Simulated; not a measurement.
# The 1T-IrO2 bilayer (AA) under a gate, part 3 of 4

Wanted: Fermi level and gate voltage of the 1T-IrO2 bilayer (AA) as it is charged.

Plane-wave DFT, PBEsol-D3(BJ), built-in PAW.

So far. Step 8 (Gated layer, added electrons 15×10¹³ per cm²): Against the uncharged case this takes +9.19 V.

**9. Gated layer, added electrons -15×10¹³ per cm²**

The input, input.yaml:

```yaml
crystal:
  lattice:
    - [3.1065633505, 0.0, 0.0]
    - [-1.5532816753, 2.69036278, 0.0]
    - [0.0, 0.0, 43.1008236766]
  atoms:
    - { symbol: O, position: [0.6666666667, 0.3333333333, 0.4315462772] }
    - { symbol: Ir, position: [0.0, 0.0, 0.4521922627] }
    - { symbol: O, position: [0.3333333333, 0.6666666667, 0.4726596281] }
    - { symbol: O, position: [0.6666666667, 0.3333333333, 0.5273403719] }
    - { symbol: Ir, position: [0.0, 0.0, 0.5478077373] }
    - { symbol: O, position: [0.3333333333, 0.6666666667, 0.5684537228] }
  periodic: [true, true, false]
  symmetry: { detect: true }
total_charge: 0.125367
kpoints:
  mp_grid: { grid: [42, 42, 1] }
  band_path:
    path: [[0, 0, 0], [0.5, 0, 0], [0.33333333, 0.33333333, 0], [0, 0, 0]]
    npoints: 16
hamiltonian:
  xc: pbesol
  dispersion: d3bj
scf:
  occupations: { method: fermi_dirac, width: 0.05 }
  convergence: { dr2_threshold: 1.0e-10 }
output:
  forces: true
  eigenvalues: true
  dos: { projected: true, e_range: [-3, 3], de: 0.01 }
  write_potential: true
  write_density: true
  volumetric_format: npy
  elf: true
external_charges:
  - { charge: 0, barrier: 10, axis: 3, height: 27.001, sigma: 0.25 }
  - { charge: -0.125367, axis: 3, height: 28.501, sigma: 0.33 }
```

Started as:

```
$ dft run input.yaml --threads 4 --pin off --max-ram 12288MiB --backend cpu --events-out ev --progress --plain --runs-dir out
```

Numbers of over 12 decimals in the logs are rounded to 6 here.

Output:

```text
[...]
Crystal: 6 atoms, lattice volume = 360.227 Å³
Basis set: ecut = 420 eV, 7009 PW (Γ), exchange–correlation on 48×48×600 points (8 copies of the dense FFT grid, shifted against one another)
Bands: 35, of which v1, the nominal top of the filled ones, is band 29 counted from 1 (28 counted from 0)
Symmetry: 6 space group operations
k-points: 169 of 1764 (time reversal used)
[...]
k-point 0: bands = [... 25 lower, -13.0858, -13.0497, -13.0497, -10.5159, -10.4204, -6.4986, -6.4986, -6.3876, ... 2 higher]
  k-point 1: bands = [... 25 lower, -13.0401, -13.0051, -12.9857, -10.5118, -10.4166, -6.5294, -6.5067, -6.4230, ... 2 higher]
  k-point 2: bands = [... 25 lower, -12.9295, -12.8922, -12.8415, -10.5012, -10.4065, -6.6159, -6.5308, -6.5207, ... 2 higher]
  k-point 168: bands = [... 25 lower, -12.7098, -11.0730, -11.0518, -11.0474, -10.9872, -8.0281, -8.0105, -7.8545, ... 2 higher]
[key lines of the parts left out:]
SCF converged after 14 iterations
Free energy (F): -25834.272687 eV
Fermi energy:    -11.005661 eV
```

It took 2 min on 4 threads of Arm Neoverse V1, shared host; peak memory 1.7 GiB.

Against the uncharged case this takes -9.50 V.

**10. The series together**

This step: plane-wave DFT, PBEsol-D3(BJ), built-in PAW; charging by gates.

The potential behind each gate is read from every run and counted from the uncharged case.

Voltage on the gate against the layer's Fermi level, from the uncharged case. Gate voltage against added electrons:

| added electrons (10¹³ per cm²) | gate voltage (V) |
| --- | --- |
| -15.0 | -9.50 |
| -8.0 | -5.04 |
| -3.0 | -1.88 |
| 0.0 | 0 |
| 3.0 | 1.87 |
| 8.0 | 4.95 |
| 15.0 | 9.19 |

Charge step over voltage step between neighbouring densities. The total capacitance by added electrons:

| added electrons (10¹³ per cm²) | total capacitance (µF/cm²) |
| --- | --- |
| -11.50 | 2.51 |
| -5.50 | 2.54 |
| -1.50 | 2.56 |
| 1.50 | 2.57 |
| 5.50 | 2.60 |
| 11.50 | 2.65 |

Work function of the face away from the gate. The work function of the far face stays at 6.28 eV for added electrons from -15 to 15 × 1e13 /cm².

By hand: 10¹³ electrons per cm² are 0.001 e/Å², which by Gauss's law end a field of 0.181 V/Å. At 15×10¹³ holes per cm² the field towards a gate is 2.714 V/Å, which over the 4 Å from the outer atoms would drop 10.86 V; the run needs 9.50 V.

**11. Relaxing the charged layer, added electrons -15×10¹³ per cm²**

This step: plane-wave DFT, PBEsol-D3(BJ), built-in PAW.

The charged layer is pulled towards the gate and its bonds change, so the atoms are relaxed with one height held.

input.yaml, the sections that differ from step 9:

```yaml
kpoints:
  mp_grid: { grid: [24, 24, 1] }
scf:
  occupations: { method: fermi_dirac, width: 0.05 }
  convergence: { dr2_threshold: 1.0e-09 }
relax:
  f_tol: 0.003
  max_steps: 50
  constraints: [{ site: 3, fix: z }]
output:
  write_potential: true
  write_density: true
  volumetric_format: npy
# crystal, total_charge, hamiltonian, external_charges: as in step 9
```

Output:

```text
[...]
Crystal: 6 atoms, lattice volume = 360.227 Å³
Basis set: ecut = 420 eV, 7009 PW (Γ), exchange–correlation on 48×48×600 points (8 copies of the dense FFT grid, shifted against one another)
Bands: 35, of which v1, the nominal top of the filled ones, is band 29 counted from 1 (28 counted from 0)
Symmetry: 6 space group operations
k-points: 61 of 576 (time reversal used)
[...]
SCF iter   1: F=—  HF=-25837.166317 eV  |F-HF|=—  |Δ(HF+E_count)|=         —  Δρ=6.71e-2  dr2=1.44e1  ethr=3.10e-3  ⟨swp⟩=16.0  Hψ=18228  notcnv=0  defer=31
[...]
SCF iter  12: F=-25834.272695 eV  HF=-25834.272695 eV  |F-HF|=1.53e-8  |Δ(HF+E_count)|=   1.30e-7  Δρ=4.33e-7  dr2=6.43e-10  ethr=1.73e-12  ⟨swp⟩=16.1  Hψ=23292  notcnv=0
SCF 1 converged in 12 iterations: F = -25834.272695 eV  dr2 = 6.43e-10
[...]
relax step   1: F+E_penalty+E_count = -25834.27269505 eV  Δ(F+E_penalty+E_count) = +0.000e0 eV  max|allowed force component| = 7.846e-1 eV/Å  Δτ_max = 0.0000 Å  (12 SCF iters, accepted)
[...]
SCF iter   9: F=-25834.286954 eV  HF=-25834.286954 eV  |F-HF|=1.77e-8  |Δ(HF+E_count)|=   7.23e-8  Δρ=3.77e-7  dr2=5.45e-10  ethr=1.73e-12  ⟨swp⟩=13.6  Hψ=26095  notcnv=0
SCF 2 converged in 9 iterations: F = -25834.286954 eV  dr2 = 5.45e-10
relax step   2: F+E_penalty+E_count = -25834.28695423 eV  Δ(F+E_penalty+E_count) = -1.426e-2 eV  max|allowed force component| = 4.414e-1 eV/Å  Δτ_max = 0.0188 Å  (9 SCF iters, accepted)
[...]
SCF iter  10: F=-25834.291806 eV  HF=-25834.291806 eV  |F-HF|=2.07e-8  |Δ(HF+E_count)|=   4.08e-8  Δρ=3.07e-7  dr2=4.88e-10  ethr=1.73e-12  ⟨swp⟩=15.4  Hψ=22391  notcnv=0
SCF 3 converged in 10 iterations: F = -25834.291806 eV  dr2 = 4.88e-10
relax step   3: F+E_penalty+E_count = -25834.29180640 eV  Δ(F+E_penalty+E_count) = -4.852e-3 eV  max|allowed force component| = 1.461e-1 eV/Å  Δτ_max = 0.0325 Å  (10 SCF iters, accepted)
[...]
relax step   4: F+E_penalty+E_count = -25834.29235832 eV  Δ(F+E_penalty+E_count) = -5.519e-4 eV  max|allowed force component| = 1.495e-2 eV/Å  Δτ_max = 0.0100 Å  (8 SCF iters, accepted)
SCF iter   1: F=—  HF=-25834.292392 eV  |F-HF|=—  |Δ(HF+E_count)|=         —  Δρ=1.30e-4  dr2=4.85e-5  ethr=3.80e-7  ⟨swp⟩=2.7  Hψ=4760  notcnv=0  defer=61
[...]
SCF iter   7: F=-25834.292367 eV  HF=-25834.292367 eV  |F-HF|=3.90e-9  |Δ(HF+E_count)|=   1.30e-7  Δρ=2.37e-7  dr2=2.29e-10  ethr=1.73e-12  ⟨swp⟩=16.1  Hψ=22764  notcnv=0
SCF 5 converged in 7 iterations: F = -25834.292367 eV  dr2 = 2.29e-10
relax step   5: F+E_penalty+E_count = -25834.29236707 eV  Δ(F+E_penalty+E_count) = -8.743e-6 eV  max|allowed force component| = 1.229e-3 eV/Å  Δτ_max = 0.0012 Å  (7 SCF iters, accepted)
[...]
the band table was solved once a step of the walk had ended and its energy, with any forces and stress, was formed, with the checks that follow a solve (18681 applications of the Hamiltonian). They found nothing against the state; the energy, forces and stress were not computed again (output.eigenvalues in the input reference)
[...]
SCF converged after 7 iterations
Free energy (F): -25834.292367 eV
[...]
Internal energy: -25834.251067 eV  (E = F + TS)
E sigma→0 (E₀):  -25834.271717 eV
Entropy (-TS):   -0.041301 eV (-6.883 meV/atom)
Fermi energy:    -10.853206 eV
[...]
--- Forces (eV/Å), atoms and charges each counted from 1 ---
  atom   1  O     -0.00000000     0.00000000    -0.00025779
  atom   2  Ir    -0.00000000     0.00000000     0.00047144
  atom   3  O      0.00000000    -0.00000000    -0.00002275
  atom   4  O     -0.00000000     0.00000000     0.16069556
  atom   5  Ir     0.00000000    -0.00000000     0.00076504
  atom   6  O      0.00000000    -0.00000000    -0.00122889
  external charge   1     0.00000000     0.00000000     0.00972164
  external charge   2     0.00000000     0.00000000    -0.17014964
  max |Σ_I F_I| component, the external charges' with the atoms': 5.38e-6 eV/Å
--- Band table (eV; the first three rows and the last of 61) ---
  k-point 0: bands = [... 25 lower, -12.9512, -12.9080, -12.9080, -10.3574, -10.3057, -6.3498, -6.3498, -6.2437, ... 2 higher]
  k-point 1: bands = [... 25 lower, -12.8222, -12.7856, -12.7463, -10.3463, -10.2940, -6.4407, -6.3748, -6.3440, ... 2 higher]
  k-point 2: bands = [... 25 lower, -12.5725, -12.5269, -12.4594, -10.3251, -10.2697, -6.6755, -6.6033, -6.4453, ... 2 higher]
  k-point 60: bands = [... 25 lower, -12.5815, -11.1067, -10.9154, -10.8847, -10.7349, -7.9455, -7.8524, -7.7544, ... 2 higher]
--- Relaxed structure (5 steps of the walk, 5 accepted, 0 SCFs on fresh bases) ---
  F+E_penalty+E_count = -25834.29236707 eV   max|allowed force component| = 1.229e-3 eV/Å
  cell:  # Å, volume = 360.2273 Å³
    - [3.106563, 2.8867518519363343e-11, 0.0]
    - [-1.553282, 2.690363, 0.0]
    - [0.0, 0.0, 43.1008236766]
  atoms:
    - { symbol: O, position: [0.666667, 0.333333, 0.431681] }
    - { symbol: Ir, position: [0, 0, 0.452391] }
    - { symbol: O, position: [0.333333, 0.666667, 0.472807] }
    - { symbol: O, position: [0.666667, 0.333333, 0.5273403719] }
    - { symbol: Ir, position: [0, 0, 0.548796] }
    - { symbol: O, position: [0.333333, 0.666667, 0.568298] }
```

Elapsed: 1.8 min, on 4 threads; peak memory 1 GiB; 7.1 min of CPU time.

The steps of the relaxation:

| step | energy less that of the first step (eV) | largest force component (eV/Å) |
| --- | --- | --- |
| 1 | 0.0000 | 0.7846 |
| 2 | -0.0143 | 0.4414 |
| 3 | -0.0191 | 0.1461 |
| 4 | -0.0197 | 0.0149 |
| 5 | -0.0197 | 0.0012 |

Forces are held to the 6 operations that the run works with; a distortion that breaks them can't arise in this run.

The atoms that moved most (Å):

| atom | dx | dy | dz | length |
| --- | --- | --- | --- | --- |
| Ir5 | 0.000 | 0.000 | 0.043 | 0.043 |
| Ir2 | 0.000 | 0.000 | 0.009 | 0.009 |
| O6 | 0.000 | 0.000 | -0.007 | 0.007 |
| O3 | 0.000 | 0.000 | 0.006 | 0.006 |
| O1 | 0.000 | 0.000 | 0.006 | 0.006 |

The relaxed structure:

```xyz
6
Lattice="3.1066 0.0000 0.0000 -1.5533 2.6904 0.0000 0.0000 0.0000 43.1008" Properties=species:S:1:pos:R:3
O     1.5533    0.8968   18.6058
Ir    0.0000    0.0000   19.4984
O     0.0000    1.7936   20.3784
O     1.5533    0.8968   22.7288
Ir    0.0000    0.0000   23.6535
O     0.0000    1.7936   24.4941
```

This step gave:

```
energy at zero smearing                                                             : -25834.2717 eV
potential beyond the upper barrier and gate, less the barrier, from the Fermi level : 15.41 eV
```

The relaxation took 5 steps and lowered the energy by 0.020 eV; the largest force on the free atoms ends at 0.0012 eV/Å.

**12. Relaxing the charged layer, added electrons 15×10¹³ per cm²**

input.yaml: that of step 11 with these lines changed.

```diff
@@ -14,3 +14,3 @@
   symmetry: { detect: true }
-total_charge: 0.125367
+total_charge: -0.125367
 kpoints:
@@ -29,3 +29,3 @@
   - { charge: 0, barrier: 10, axis: 3, height: 27.001, sigma: 0.25 }
-  - { charge: -0.125367, axis: 3, height: 28.501, sigma: 0.33 }
+  - { charge: 0.125367, axis: 3, height: 28.501, sigma: 0.33 }
 output:
```

Output:

```text
[...]
Crystal: 6 atoms, lattice volume = 360.227 Å³
Basis set: ecut = 420 eV, 7009 PW (Γ), exchange–correlation on 48×48×600 points (8 copies of the dense FFT grid, shifted against one another)
Bands: 36, of which v1, the nominal top of the filled ones, is band 29 counted from 1 (28 counted from 0)
Symmetry: 6 space group operations
k-points: 61 of 576 (time reversal used)
[...]
SCF iter   1: F=—  HF=-25838.662613 eV  |F-HF|=—  |Δ(HF+E_count)|=         —  Δρ=6.64e-2  dr2=1.28e1  ethr=3.10e-3  ⟨swp⟩=16.8  Hψ=17313  notcnv=0
[...]
SCF iter  13: F=-25835.847939 eV  HF=-25835.847939 eV  |F-HF|=2.43e-9  |Δ(HF+E_count)|=   2.85e-8  Δρ=1.89e-7  dr2=1.63e-10  ethr=1.72e-12  ⟨swp⟩=12.8  Hψ=18339  notcnv=0
SCF 1 converged in 13 iterations: F = -25835.847939 eV  dr2 = 1.63e-10
[...]
relax step   1: F+E_penalty+E_count = -25835.84793943 eV  Δ(F+E_penalty+E_count) = +0.000e0 eV  max|allowed force component| = 6.210e-1 eV/Å  Δτ_max = 0.0000 Å  (13 SCF iters, accepted)
[...]
SCF iter   9: F=-25835.861781 eV  HF=-25835.861781 eV  |F-HF|=5.14e-8  |Δ(HF+E_count)|=   8.35e-8  Δρ=4.41e-7  dr2=6.83e-10  ethr=1.72e-12  ⟨swp⟩=12.5  Hψ=23825  notcnv=0
SCF 2 converged in 9 iterations: F = -25835.861781 eV  dr2 = 6.83e-10
relax step   2: F+E_penalty+E_count = -25835.86178067 eV  Δ(F+E_penalty+E_count) = -1.384e-2 eV  max|allowed force component| = 2.798e-1 eV/Å  Δτ_max = 0.0333 Å  (9 SCF iters, accepted)
SCF iter   1: F=—  HF=-25835.864846 eV  |F-HF|=—  |Δ(HF+E_count)|=         —  Δρ=1.21e-3  dr2=6.84e-3  ethr=2.39e-5  ⟨swp⟩=3.2  Hψ=5153  notcnv=0  defer=113
[...]
SCF iter   9: F=-25835.864045 eV  HF=-25835.864045 eV  |F-HF|=2.26e-9  |Δ(HF+E_count)|=   7.87e-8  Δρ=4.61e-7  dr2=9.32e-10  ethr=1.72e-12  ⟨swp⟩=12.0  Hψ=23299  notcnv=0
SCF 3 converged in 9 iterations: F = -25835.864045 eV  dr2 = 9.32e-10
relax step   3: F+E_penalty+E_count = -25835.86404515 eV  Δ(F+E_penalty+E_count) = -2.264e-3 eV  max|allowed force component| = 1.766e-2 eV/Å  Δτ_max = 0.0102 Å  (9 SCF iters, accepted)
[...]
relax step   4: F+E_penalty+E_count = -25835.86406098 eV  Δ(F+E_penalty+E_count) = -1.584e-5 eV  max|allowed force component| = 4.246e-3 eV/Å  Δτ_max = 0.0026 Å  (8 SCF iters, accepted)
SCF iter   1: F=—  HF=-25835.864105 eV  |F-HF|=—  |Δ(HF+E_count)|=         —  Δρ=3.89e-5  dr2=4.88e-6  ethr=2.59e-7  ⟨swp⟩=1.6  Hψ=3352  notcnv=0  defer=113
[...]
SCF iter   6: F=-25835.864062 eV  HF=-25835.864062 eV  |F-HF|=4.27e-9  |Δ(HF+E_count)|=   2.19e-8  Δρ=1.31e-7  dr2=8.48e-11  ethr=1.72e-12  ⟨swp⟩=12.9  Hψ=17862  notcnv=0
SCF 5 converged in 6 iterations: F = -25835.864062 eV  dr2 = 8.48e-11
relax step   5: F+E_penalty+E_count = -25835.86406167 eV  Δ(F+E_penalty+E_count) = -6.861e-7 eV  max|allowed force component| = 1.084e-3 eV/Å  Δτ_max = 0.0005 Å  (6 SCF iters, accepted)
[...]
SCF converged after 6 iterations
Free energy (F): -25835.864062 eV
[...]
Internal energy: -25835.821662 eV  (E = F + TS)
E sigma→0 (E₀):  -25835.842862 eV
Entropy (-TS):   -0.042400 eV (-7.067 meV/atom)
Fermi energy:    -1.786712 eV
[...]
--- Forces (eV/Å), atoms and charges each counted from 1 ---
  atom   1  O     -0.00000000     0.00000000     0.00060037
  atom   2  Ir     0.00000000     0.00000000    -0.00108369
  atom   3  O      0.00000000    -0.00000000     0.00045426
  atom   4  O     -0.00000000     0.00000000     0.12047647
  atom   5  Ir    -0.00000000     0.00000000    -0.00056215
  atom   6  O      0.00000000    -0.00000000     0.00042703
  external charge   1     0.00000000     0.00000000     0.04979990
  external charge   2     0.00000000     0.00000000    -0.17011153
  max |Σ_I F_I| component, the external charges' with the atoms': 6.70e-7 eV/Å
--- Band table (eV; the first three rows and the last of 61) ---
  k-point 0: bands = [... 25 lower, -3.8583, -3.8148, -3.8148, -1.4486, -1.2952, 2.3034, 2.5399, 2.5399, ... 3 higher]
  k-point 1: bands = [... 25 lower, -3.7440, -3.7008, -3.6738, -1.4335, -1.2828, 2.3044, 2.4920, 2.5174, ... 3 higher]
  k-point 2: bands = [... 25 lower, -3.4930, -3.4508, -3.4117, -1.4011, -1.2572, 2.1159, 2.3862, 2.4537, ... 3 higher]
  k-point 60: bands = [... 25 lower, -3.4991, -2.0301, -1.8371, -1.8331, -1.7297, 1.0638, 1.1768, 1.3114, ... 3 higher]
--- Relaxed structure (5 steps of the walk, 5 accepted, 0 SCFs on fresh bases) ---
  F+E_penalty+E_count = -25835.86406167 eV   max|allowed force component| = 1.084e-3 eV/Å
  cell:  # Å, volume = 360.2273 Å³
    - [3.106563, 2.8867518519363343e-11, 0.0]
    - [-1.553282, 2.690363, 0.0]
    - [0.0, 0.0, 43.1008236766]
  atoms:
    - { symbol: O, position: [0.666667, 0.333333, 0.431454] }
    - { symbol: Ir, position: [0, 0, 0.452106] }
    - { symbol: O, position: [0.333333, 0.666667, 0.472635] }
    - { symbol: O, position: [0.666667, 0.333333, 0.5273403719] }
    - { symbol: Ir, position: [0, 0, 0.547574] }
    - { symbol: O, position: [0.333333, 0.666667, 0.569419] }
```

Wall time 1.9 min (4 threads); peak memory 1 GiB; 7.3 min of CPU time.

The steps of the relaxation:

| step | energy less that of the first step (eV) | largest force component (eV/Å) |
| --- | --- | --- |
| 1 | 0.0000 | 0.6210 |
| 2 | -0.0138 | 0.2798 |
| 3 | -0.0161 | 0.0177 |
| 4 | -0.0161 | 0.0042 |
| 5 | -0.0161 | 0.0011 |

Forces are held to the 6 operations that the run works with; a distortion that breaks them can't arise in this run.

The atoms that moved most (Å):

| atom | dx | dy | dz | length |
| --- | --- | --- | --- | --- |
| O6 | 0.000 | 0.000 | 0.042 | 0.042 |
| Ir5 | 0.000 | 0.000 | -0.010 | 0.010 |

Final coordinates:

```xyz
6
Lattice="3.1066 0.0000 0.0000 -1.5533 2.6904 0.0000 0.0000 0.0000 43.1008" Properties=species:S:1:pos:R:3
O     1.5533    0.8968   18.5960
Ir    0.0000    0.0000   19.4861
O     0.0000    1.7936   20.3710
O     1.5533    0.8968   22.7288
Ir    0.0000    0.0000   23.6009
O     0.0000    1.7936   24.5424
```

Numbers from this step:

```
energy at zero smearing                                                             : -25835.8429 eV
potential beyond the upper barrier and gate, less the barrier, from the Fermi level : -2.705 eV
```

The relaxation took 5 steps and lowered the energy by 0.016 eV; the largest force on the free atoms ends at 0.0011 eV/Å.

(Continued in part 4 of 4.)

[Logs are printed without paths, hosts, clocks, repeated set-up lines and the standing remarks that a program may print on its own settings, such as how far it seeks lower states.]

[Hosts, paths, dates, database ids (printed as entryN), source tags and the programs' standing remarks are cut or masked in the printed files.]

[Maps of the electrostatic potential energy from the program leave out the sawtooth potential of an applied field or a dipole correction, so their vacuum need not be flat; planar profiles and work functions include it.]
